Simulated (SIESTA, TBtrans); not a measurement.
# 8 layers of Ni in Cu(100), on the host's in-plane sites (relaxed at zero bias, lead layers held): electron transport, part 3 of 4

Which level of theory is enough for the transmission of 8 layers of Ni in Cu(100), on the host's in-plane sites (relaxed at zero bias, lead layers held)? The current runs along the third cell vector; the first and last atoms are layers of the leads.

SIESTA 5.4.2 and TBtrans 5.4.2; PBE, numerical atomic orbitals (DZP), PseudoDojo norm-conserving files converted to PSML; other levels are named step by step (the session's first sound run).

So far. Step 3 (One principal layer of the lead): SIESTA lists orbital radii in bohr. The longest on the lead's atoms, 6.29 bohr, is 3.33 Å, so two such orbitals overlap up to 6.66 Å; the nearest atoms of layers two apart are 9.28 Å apart. The projectors of the pseudopotentials let the Hamiltonian reach a little farther than the overlap. Step 4 (Self-consistent junction, 0 V, case PBE, DZP, periodic): This run is periodic; the leads' self-energies come in only at the next step.

In doubt: a PseudoDojo file used here is known to give poor structures and forces, which bears on pressures, cells, forces and phonons.

## 5. T(E) at 0 V, case PBE, DZP, periodic

This step: PBE, numerical atomic orbitals (DZP), PseudoDojo norm-conserving files converted to PSML; Hamiltonian of the periodic cell between leads' self-energies (TBtrans 5.4.2).

With the Hamiltonian fixed, the transmission follows on an energy grid along the real axis; no further self-consistency is needed.

TBT.fdf

```
TS.Voltage 0 eV
TBT.HS DEV.TSHS
%block TBT.k
  20 0 0 0.0
  0 20 0 0.0
  0 0 1 0.0
%endblock TBT.k
%block TBT.Contour.line
  from -1.02 eV to 1.02 eV
  delta 0.04 eV
  method mid-rule
%endblock TBT.Contour.line
TBT.T.Bulk true
TBT.DOS.Gf true
TBT.T.Eig 0
TBT.Elecs.Eta 0.0001 eV
%include DEV.fdf
```

Command:

```console
> OMP_NUM_THREADS=1 mpirun -n 4 tbtrans TBT.fdf > periodic.tbt0.out
```

The program printed:

```text
[set-up: chosen lines alone; mixer, timer, moment and ruler lines and repeats of a warning are left out throughout]
                           *  WELCOME TO TBtrans  *
reinit: Reading from file TBT.fdf
reinit: System Label: DEV
tbt: Number of transport k-points = 202
tbt: Electronic temperature (reference)             =  300.0000 K
tbt: No applied bias
tbt:           >> Electrodes <<
tbt: >> Left
tbt:   Chemical shift                               =    0.000000 eV
tbt:   Electronic temperature                       =  300.000000 K
tbt:   Electrode self-energy imaginary Eta          =  0.1000E-03 eV
tbt: >> Right
tbt:   Chemical shift                               =    0.000000 eV
tbt:   Electronic temperature                       =  300.000000 K
tbt:   Electrode self-energy imaginary Eta          =  0.1000E-03 eV
ts:              >> TBtrans contour <<
 Left principal cell is perfect!
 Right principal cell is perfect!
Region (12): [A]-device
  [ 5 -- 16 ]
  [ 1 -- 4 ]
  [ 5 -- 8 ]
  [ 17 -- 20 ]
  [ 13 -- 16 ]
Region (4): [TRI] device region
tbt: [memory] sum of electrode and sparse: 6.702 MB
tbt: Estimated file size of DEV.TBT_UP.nc: 15.062 MB
[...]
Currents (ensure entire Fermi function window):
Left -> Right, V [V] / I [A]:  0.00000     V /  0.00000     A
Left -> Right, V [V] / P [W]:  0.00000     V /  0.00000     W
[...]
tbt: Estimated file size of DEV.TBT_DN.nc: 15.062 MB
[...]
Currents (ensure entire Fermi function window):
Left -> Right, V [V] / I [A]:  0.00000     V /  0.00000     A
Left -> Right, V [V] / P [W]:  0.00000     V /  0.00000     W
```

Wall time 4.6 min (4 MPI ranks of Arm Neoverse V1, shared host); peak memory 0.28 GiB.

This step gave:

```yaml
transmission_of_spin_up: 0.7382
transmission_of_spin_down: 0.5857
open_channels_spin_up: 0.8922
open_channels_spin_down: 0.8922
conductance: 0.6563 G₀
conductance_per_area: 7.68e14 S/m²
```

Each spin. Table of transmission by energy, zero at the Fermi level:

| energy (eV) | up | down |
| --- | --- | --- |
| -1.000 | 0.338 | 0.229 |
| -0.920 | 0.398 | 0.225 |
| -0.880 | 0.392 | 0.229 |
| -0.800 | 0.541 | 0.277 |
| -0.720 | 0.517 | 0.246 |
| -0.680 | 0.577 | 0.267 |
| -0.640 | 0.500 | 0.316 |
| -0.600 | 0.608 | 0.305 |
| -0.520 | 0.624 | 0.289 |
| -0.440 | 0.650 | 0.338 |
| -0.360 | 0.726 | 0.337 |
| -0.320 | 0.738 | 0.394 |
| -0.240 | 0.741 | 0.490 |
| -0.160 | 0.742 | 0.495 |
| -0.120 | 0.741 | 0.511 |
| -0.040 | 0.740 | 0.560 |
| 0.000 | 0.738 | 0.586 |
| 0.040 | 0.757 | 0.552 |
| 0.120 | 0.780 | 0.603 |
| 0.160 | 0.802 | 0.583 |
| 0.240 | 0.823 | 0.673 |
| 0.320 | 0.835 | 0.714 |
| 0.360 | 0.846 | 0.729 |
| 0.440 | 0.847 | 0.736 |
| 0.520 | 0.854 | 0.738 |
| 0.560 | 0.859 | 0.745 |
| 0.600 | 0.850 | 0.752 |
| 0.640 | 0.845 | 0.762 |
| 0.720 | 0.827 | 0.792 |
| 0.800 | 0.809 | 0.818 |
| 0.880 | 0.824 | 0.830 |
| 0.920 | 0.840 | 0.833 |
| 1.000 | 0.849 | 0.834 |

At the mean Fermi level; k in fractions of b1, b2. Transmission by k, spin up, the first 40 of 202 rows:

| k1 | k2 | weight | t |
| --- | --- | --- | --- |
| -0.45 | 0 | 0.005 | 0.629 |
| -0.4 | 0 | 0.005 | 0.9985 |
| -0.35 | 0 | 0.005 | 0.9995 |
| -0.3 | 0 | 0.005 | 0.9999 |
| -0.25 | 0 | 0.005 | 0.9996 |
| -0.2 | 0 | 0.005 | 0.9993 |
| -0.15 | 0 | 0.005 | 0.9961 |
| -0.1 | 0 | 0.005 | 0.9951 |
| -0.05 | 0 | 0.005 | 0.1662 |
| 0 | 0 | 0.0025 | 0.02828 |
| 0.5 | 0 | 0.0025 | 5.09e-12 |
| -0.45 | 0.05 | 0.005 | 0.9998 |
| -0.4 | 0.05 | 0.005 | 0.9997 |
| -0.35 | 0.05 | 0.005 | 0.9998 |
| -0.3 | 0.05 | 0.005 | 0.9999 |
| -0.25 | 0.05 | 0.005 | 0.9994 |
| -0.2 | 0.05 | 0.005 | 0.9991 |
| -0.15 | 0.05 | 0.005 | 0.996 |
| -0.1 | 0.05 | 0.005 | 0.9687 |
| -0.05 | 0.05 | 0.005 | 0.6348 |
| 0 | 0.05 | 0.005 | 0.1662 |
| 0.05 | 0.05 | 0.005 | 0.6348 |
| 0.1 | 0.05 | 0.005 | 0.9687 |
| 0.15 | 0.05 | 0.005 | 0.996 |
| 0.2 | 0.05 | 0.005 | 0.9991 |
| 0.25 | 0.05 | 0.005 | 0.9994 |
| 0.3 | 0.05 | 0.005 | 0.9999 |
| 0.35 | 0.05 | 0.005 | 0.9998 |
| 0.4 | 0.05 | 0.005 | 0.9997 |
| 0.45 | 0.05 | 0.005 | 0.9998 |
| 0.5 | 0.05 | 0.005 | 1.83e-11 |
| -0.45 | 0.1 | 0.005 | 0.1579 |
| -0.4 | 0.1 | 0.005 | 0.9998 |
| -0.35 | 0.1 | 0.005 | 0.9993 |
| -0.3 | 0.1 | 0.005 | 0.9997 |
| -0.25 | 0.1 | 0.005 | 0.9998 |
| -0.2 | 0.1 | 0.005 | 0.9995 |
| -0.15 | 0.1 | 0.005 | 0.9995 |
| -0.1 | 0.1 | 0.005 | 0.9815 |
| -0.05 | 0.1 | 0.005 | 0.9687 |

Mulliken DOS an atom, spin up over height of the atomic layer and energy from the Fermi level.

Ten even steps from '_' (0.1 states/eV) to '@' (11.3 states/eV), each cell a mean:
```
--____________________--
--____________________--
--____________________::
--____________________::
**____________________**
==____________________==
==____________________==
++____________________**
..____________________::
::____________________--
..____________________::
..____________________::
..____________________::
..____________________..
..____________________..
..____________________..
______________________..
____..____________..____
____::--@@**@@++--::____
____..____________..____
____..____________..____
________________________
```
Columns: height of the atomic layer (Å) from 8.20 to 26.8; rows upwards: energy from the Fermi level (eV) from -1 to 1.

At the mean Fermi level; k in fractions of b1, b2. Transmission by k, spin down, the first 40 of 202 rows:

| k1 | k2 | weight | t |
| --- | --- | --- | --- |
| -0.45 | 0 | 0.005 | 0.241 |
| -0.4 | 0 | 0.005 | 0.1242 |
| -0.35 | 0 | 0.005 | 0.9817 |
| -0.3 | 0 | 0.005 | 0.9844 |
| -0.25 | 0 | 0.005 | 0.9717 |
| -0.2 | 0 | 0.005 | 0.959 |
| -0.15 | 0 | 0.005 | 0.9718 |
| -0.1 | 0 | 0.005 | 0.9995 |
| -0.05 | 0 | 0.005 | 0.9788 |
| 0 | 0 | 0.0025 | 0.8562 |
| 0.5 | 0 | 0.0025 | 1.16e-13 |
| -0.45 | 0.05 | 0.005 | 0.04736 |
| -0.4 | 0.05 | 0.005 | 0.1907 |
| -0.35 | 0.05 | 0.005 | 0.7266 |
| -0.3 | 0.05 | 0.005 | 0.2327 |
| -0.25 | 0.05 | 0.005 | 0.4277 |
| -0.2 | 0.05 | 0.005 | 0.7374 |
| -0.15 | 0.05 | 0.005 | 0.7787 |
| -0.1 | 0.05 | 0.005 | 0.895 |
| -0.05 | 0.05 | 0.005 | 0.9831 |
| 0 | 0.05 | 0.005 | 0.9788 |
| 0.05 | 0.05 | 0.005 | 0.9831 |
| 0.1 | 0.05 | 0.005 | 0.895 |
| 0.15 | 0.05 | 0.005 | 0.7787 |
| 0.2 | 0.05 | 0.005 | 0.7374 |
| 0.25 | 0.05 | 0.005 | 0.4277 |
| 0.3 | 0.05 | 0.005 | 0.2327 |
| 0.35 | 0.05 | 0.005 | 0.7266 |
| 0.4 | 0.05 | 0.005 | 0.1907 |
| 0.45 | 0.05 | 0.005 | 0.04736 |
| 0.5 | 0.05 | 0.005 | 1.21e-12 |
| -0.45 | 0.1 | 0.005 | 0.4748 |
| -0.4 | 0.1 | 0.005 | 0.1875 |
| -0.35 | 0.1 | 0.005 | 0.6762 |
| -0.3 | 0.1 | 0.005 | 0.9313 |
| -0.25 | 0.1 | 0.005 | 0.9937 |
| -0.2 | 0.1 | 0.005 | 0.708 |
| -0.15 | 0.1 | 0.005 | 0.9657 |
| -0.1 | 0.1 | 0.005 | 0.9773 |
| -0.05 | 0.1 | 0.005 | 0.895 |

Mulliken DOS an atom, spin down over height of the atomic layer and energy from the Fermi level.

Values in states/eV, 22 rows by 12 columns, each cell a mean:
```
 1.0  0.2  0.2  0.1  0.1  0.1  0.1  0.1  0.1  0.2  0.2  1.1
 0.9  0.2  0.2  0.2  0.1  0.1  0.1  0.1  0.2  0.2  0.2  0.9
 0.7  0.2  0.2  0.2  0.2  0.2  0.2  0.2  0.2  0.2  0.2  0.8
 0.6  0.2  0.2  0.2  0.2  0.2  0.2  0.2  0.2  0.2  0.2  0.7
 0.6  0.2  0.3  0.3  0.2  0.2  0.2  0.2  0.3  0.3  0.2  0.6
 0.6  0.2  0.2  0.2  0.2  0.2  0.2  0.2  0.2  0.3  0.2  0.6
 0.5  0.2  0.3  0.3  0.2  0.2  0.2  0.2  0.3  0.3  0.2  0.6
 0.5  0.2  0.5  0.5  0.6  0.8  0.8  0.6  0.6  0.5  0.2  0.6
 0.5  0.2  0.6  0.8  0.7  0.8  0.8  0.7  0.8  0.6  0.2  0.5
 0.5  1.1 13.7 19.9 13.6  4.0  4.0 13.6 19.9 13.7  1.1  0.6
 0.4  0.2  0.8  1.0  1.1  1.2  1.2  1.1  1.0  0.8  0.2  0.5
 0.4  0.2  0.9  1.0  1.2  1.2  1.2  1.2  1.0  0.9  0.2  0.4
 0.4  0.2  0.9  0.8  0.9  1.1  1.1  0.9  0.8  0.9  0.2  0.4
 0.4  0.2  1.1  1.1  0.9  1.0  1.0  0.9  1.1  1.1  0.2  0.4
 0.3  0.3  1.2  0.9  0.9  0.9  0.9  0.9  0.9  1.2  0.3  0.3
 0.3  0.3  1.4  1.1  1.0  0.9  0.9  1.0  1.1  1.4  0.3  0.3
 0.3  0.6  2.0  1.0  1.0  0.7  0.7  1.0  1.0  2.0  0.6  0.3
 0.3  0.6  2.2  1.2  1.8  1.4  1.4  1.8  1.2  2.2  0.6  0.3
 0.2  0.3  1.3  0.7  0.9  0.7  0.7  0.9  0.7  1.3  0.3  0.2
 0.5  0.4  1.3  1.1  1.1  0.8  0.8  1.1  1.1  1.3  0.4  0.5
 0.3  0.3  1.3  0.7  1.5  1.2  1.2  1.5  0.7  1.3  0.3  0.3
 0.3  0.3  1.2  0.8  1.1  1.1  1.1  1.1  0.8  1.2  0.3  0.3
```
Columns: height of the atomic layer (Å) from 8.20 to 26.8; rows upwards: energy from the Fermi level (eV) from -1 to 1.

Each spin. The open channels of the lead, up = down by energy, zero at the Fermi level:

| energy (eV) | open channels of the lead, up = down |
| --- | --- |
| -1.000 | 0.772 |
| -0.960 | 0.772 |
| -0.880 | 0.782 |
| -0.840 | 0.812 |
| -0.800 | 0.772 |
| -0.720 | 0.792 |
| -0.680 | 0.812 |
| -0.640 | 0.812 |
| -0.560 | 0.852 |
| -0.520 | 0.852 |
| -0.440 | 0.862 |
| -0.400 | 0.882 |
| -0.360 | 0.882 |
| -0.280 | 0.882 |
| -0.240 | 0.882 |
| -0.200 | 0.852 |
| -0.120 | 0.892 |
| -0.080 | 0.892 |
| -0.040 | 0.912 |
| 0.000 | 0.892 |
| 0.040 | 0.892 |
| 0.080 | 0.892 |
| 0.120 | 0.912 |
| 0.200 | 0.912 |
| 0.240 | 0.912 |
| 0.280 | 0.932 |
| 0.360 | 0.952 |
| 0.400 | 0.952 |
| 0.440 | 0.952 |
| 0.520 | 0.952 |
| 0.560 | 0.972 |
| 0.640 | 0.942 |
| 0.680 | 0.922 |
| 0.720 | 0.922 |
| 0.800 | 0.902 |
| 0.840 | 0.932 |
| 0.880 | 0.932 |
| 0.960 | 0.952 |
| 1.000 | 0.952 |

The conductance is 0.656 G0. The layers next to the electrodes carry up to 7.3 times the density of states of their neighbours, as a mean over the energy window, which a clean join to the bulk electrodes would not give, so these densities of states aren't the junction's own. In two junctions of this kind that were run again with their own Hamiltonian in the electrode layers, the excess vanished and the conductance moved by 4 and 5 % (one of them with a smaller broadening too); single k-points can move more. By hand: With G0 = 2e²/h = 77.48 µS, G = 0.656 × 77.48 µS = 50.9 µS, a resistance of 19.7 kΩ a cell. Per area that is a resistance of 0.00130 Ω µm².

## 6. The junction at zero bias, case basis SZP

This step: PBE, numerical atomic orbitals (SZP), PseudoDojo norm-conserving files converted to PSML; periodic run of the junction (SIESTA 5.4.2).

Changed here: basis SZP. A smaller basis is cheaper as a rule and a larger one more complete; the conductance shows what that is worth. The electrode was run again at this level first.

DEV.fdf

```
SystemLabel DEV
NumberOfAtoms 20
NumberOfSpecies 2
%block ChemicalSpeciesLabel
  1 29 Cu
  2 28 Ni
%endblock ChemicalSpeciesLabel
LatticeConstant 1.0 Ang
%block LatticeVectors
  2.573869 0.000000 0.000000
  0.000000 2.573869 0.000000
  0.000000 0.000000 35.006951
%endblock LatticeVectors
AtomicCoordinatesFormat Ang
%block AtomicCoordinatesAndAtomicSpecies
  0.000000 0.000000 0.910000 1
  1.286934 1.286934 2.730000 1
  0.000000 0.000000 4.550000 1
  1.286934 1.286934 6.370000 1
  -0.000000 -0.000000 8.197873 1
  1.286934 1.286934 9.988554 1
  -0.000000 -0.000000 11.737599 2
  1.286934 1.286934 13.381010 2
  -0.000000 -0.000000 15.033252 2
  1.286934 1.286934 16.676700 2
  -0.000000 -0.000000 18.330359 2
  1.286934 1.286934 19.973723 2
  -0.000000 -0.000000 21.625916 2
  1.286934 1.286934 23.269302 2
  -0.000000 -0.000000 25.018362 1
  1.286934 1.286934 26.809060 1
  0.000000 0.000000 28.636951 1
  1.286934 1.286934 30.456951 1
  0.000000 0.000000 32.276951 1
  1.286934 1.286934 34.096951 1
%endblock AtomicCoordinatesAndAtomicSpecies
%block DM.InitSpin
  7 0.70
  8 0.70
  9 0.70
  10 0.70
  11 0.70
  12 0.70
  13 0.70
  14 0.70
%endblock DM.InitSpin
XC.Functional GGA
XC.Authors PBE
PAO.BasisSize SZP
PAO.EnergyShift 0.01 Ry
PAO.SplitNorm 0.15
Mesh.Cutoff 300 Ry
ElectronicTemperature 300 K
Spin polarized
MaxSCFIterations 200
SCF.MustConverge true
SCF.DM.Tolerance 0.0001
SCF.H.Tolerance 0.001 eV
SCF.Mixer.Method Pulay
SCF.Mixer.Weight 0.05
SCF.Mixer.History 10
WriteMullikenPop 1
%block kgrid.MonkhorstPack
  10 0 0 0.0
  0 10 0 0.0
  0 0 2 0.0
%endblock kgrid.MonkhorstPack
%block TS.Elecs
  Left
  Right
%endblock TS.Elecs
%block TS.Elec.Left
  HS ELEC.TSHS
  DM-init bulk
  chemical-potential Left
  semi-inf-direction -A3
  electrode-position 1
  bulk true
  Eta 0.0001 eV
  Out-of-core true
  tbt.Out-of-core false
%endblock TS.Elec.Left
%block TS.Elec.Right
  HS ELEC.TSHS
  DM-init bulk
  chemical-potential Right
  semi-inf-direction +A3
  electrode-position end -1
  bulk true
  Eta 0.0001 eV
  Out-of-core true
  tbt.Out-of-core false
%endblock TS.Elec.Right
%block TS.ChemPots
  Left
  Right
%endblock TS.ChemPots
%block TS.ChemPot.Left
  mu V/2
  contour.eq
    begin
      C-Left
      T-Left
    end
%endblock TS.ChemPot.Left
%block TS.Contour.C-Left
  part circle
  from -130.0 eV + V/2 to -10 kT + V/2
  points 40
  method g-legendre
%endblock TS.Contour.C-Left
%block TS.Contour.T-Left
  part tail
  from prev to inf
  points 10
  method g-fermi
%endblock TS.Contour.T-Left
%block TS.ChemPot.Right
  mu -V/2
  contour.eq
    begin
      C-Right
      T-Right
    end
%endblock TS.ChemPot.Right
%block TS.Contour.C-Right
  part circle
  from -130.0 eV - V/2 to -10 kT - V/2
  points 40
  method g-legendre
%endblock TS.Contour.C-Right
%block TS.Contour.T-Right
  part tail
  from prev to inf
  points 10
  method g-fermi
%endblock TS.Contour.T-Right
TS.Elecs.Neglect.Principal true
TS.Contours.Eq.Pole 2.5 eV
%block TS.Contours.nEq
  neq
%endblock TS.Contours.nEq
%block TS.Contour.nEq.neq
  part line
  from -|V|/2 - 5 kT to |V|/2 + 5 kT
  delta 0.02 eV
  method mid-rule
%endblock TS.Contour.nEq.neq
Diag.ParallelOverK true
SaveElectrostaticPotential true
DM.UseSaveDM true
SolutionMethod diagon
TS.HS.Save true
```

Command:

```console
> OMP_NUM_THREADS=1 mpirun -n 4 siesta DEV.fdf > szp.scf0.out
```

The program printed:

```text
[...]
initatomlists: Number of atoms, orbitals, and projectors:     20   260   360
siesta: k-grid: Number of k-points = 116
Attempting to read DM from file... Failed...
InitMesh: MESH = 30 x 30 x 384 = 345600
[...]
iscf     Eharris(eV)        E_KS(eV)     FreeEng(eV)     dDmax    Ef(eV) dHmax(eV)
[...]
scf:   71   -98407.678444   -98407.678444   -98407.718233  0.000015 -1.849586  0.001106
   scf:   72   -98407.678445   -98407.678445   -98407.718233  0.000010 -1.849586  0.001041
   scf:   73   -98407.678444   -98407.678445   -98407.718233  0.000013 -1.849573  0.001216
   scf:   74   -98407.678442   -98407.678443   -98407.718233  0.000032 -1.849532  0.000937
[...]
SCF Convergence by DM+H criterion
max |DM_out - DM_in|         :     0.0000318526
max |H_out - H_in|      (eV) :     0.0009368198
SCF cycle converged after 74 iterations
siesta:         Total =  -98407.678443
siesta:         Fermi =      -1.849532
Job completed
```

The job ended after 7 min (4 MPI ranks; peak memory 0.9 GiB).

This step gave:

```
free energy  : -98407.7182 eV
Fermi energy : -1.850 eV
orbitals     : 260
```

Mulliken moment by atom:

| atom | Mulliken moment (μB) |
| --- | --- |
| Cu1 | 0.004 |
| Cu2 | 0.003 |
| Cu3 | 0.003 |
| Cu4 | -0.002 |
| Cu5 | -0.001 |
| Cu6 | -0.029 |
| Ni7 | 0.553 |
| Ni8 | 0.692 |
| Ni9 | 0.707 |
| Ni10 | 0.684 |
| Ni11 | 0.684 |
| Ni12 | 0.707 |
| Ni13 | 0.692 |
| Ni14 | 0.554 |
| Cu15 | -0.029 |
| Cu16 | -0.001 |
| Cu17 | -0.002 |
| Cu18 | 0.003 |
| Cu19 | 0.003 |
| Cu20 | 0.004 |

The largest force on an atom between the electrode layers is 0.45 eV/Å.

[end of part 3 of 4]

[Logs are printed without paths, hosts, clocks, repeated set-up lines and the standing remarks that a program may print on its own settings, such as how far it seeks lower states.]

[Hosts, paths, dates, database ids (printed as entryN), source tags and the programs' standing remarks are cut or masked in the printed files.]

[The hand estimate by Mott's formula is printed only where it lies within 25 % of the full integral.]
